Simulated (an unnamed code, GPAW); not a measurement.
## 1T-SbSeI bilayer, like faces together: dipole along the normal against field, fitted and tested on a withheld row

System: 1T-SbSeI bilayer, like faces together, 2 I, 2 Sb and 2 Se in the cell. Cell as run: a = 4.105, b = 4.105, c = 23.938 Å, angles 90.0, 90.0, 120.0°, 6 atoms.

Method: unnamed-code plane waves; layer without images along its normal, relaxation of atoms and in-plane cell, with D3(BJ) dispersion; induced dipole against applied field (GPAW 26.7.0 and the unnamed code). Settings shared by all rows: cutoff 400 eV. The levels nearest the Fermi level on the mesh lie 0.919 eV apart, so the slab is gapped there: the smearing puts the Fermi level inside the gap, and from either face the ionisation energy is the work function plus 0.45 eV. Both are Kohn-Sham levels on the mesh, and semilocal gaps are too small, so the affinity tends to come out too large and the ionisation energy too small. The layer's cell and atoms come from the relaxation; spin-orbit coupling and temperature are left out.

Results; the value marked ? is withheld:

```tsv
field (V/Å)	dipole along the normal (e·Å)
-0.2	-0.1867
-0.1	-0.0930
-0.05	-0.0461
0	?
0.05	0.0477
0.1	0.0945
0.2	0.1882
0.3	0.2820
```

Fit the rows given and predict the dipole along the normal at field = 0 V/Å.

**Law.** In a weak field the induced dipole is proportional to the field, so the points should lie on a straight line whose intercept is the permanent dipole. In symbols, p = c0 + c1 F, with dipole along the normal in e·Å.

**Fit.** Least squares on 7 rows: the means are 0.0428571 for F and 0.0409429 for the value; the sums about the means are Sxx = 0.182143 and Sxy = 0.170737. So c1 = Sxy/Sxx = 0.93738 and c0 = 0.0409429 − c1 × 0.0428571 = 7.6941e-4.

```tsv
field (V/Å)	computed	fit	computed − fit
-0.2	-0.1867	-0.18671	0.00001
-0.1	-0.0930	-0.09297	-0.00003
-0.05	-0.0461	-0.04610	0.00000
0.05	0.0477	0.04764	0.00006
0.1	0.0945	0.09451	-0.00001
0.2	0.1882	0.18825	-0.00005
0.3	0.2820	0.28198	0.00002
```

The slope, 0.937 e Å²/V, is the response of the cell; times 14.40 eV Å it is a polarisability volume α of 13.5 Å³. Over the cell's area of 14.6 Å², 4πα/A = 11.6 Å, which in a slab model is d (1 − 1/ε).

**Prediction.** At field = 0 V/Å the law predicts 0.00077 e·Å. The computed value is 0.0012 e·Å, 0.00043 above the prediction. The row lies between fitted rows, so this is an interpolation. The miss is 13 times the rms residual of the fit, 0.00003.

Measured cost of this study's runs, whether or not they are used above (GPAW, whole script, PBE, SbSeI, 6 atoms, k-mesh 9×9, cutoff 400 eV): 8 runs, 39 s to 1.8 min each, on 1 thread of Intel Xeon Platinum 8488C (Sapphire Rapids), shared host.

[Logs are printed without paths, hosts, clocks, repeated set-up lines and the standing remarks that a program may print on its own settings, such as how far it seeks lower states.]

[Hosts, paths, dates, database ids (printed as entryN), source tags and the programs' standing remarks are cut or masked in the printed files.]
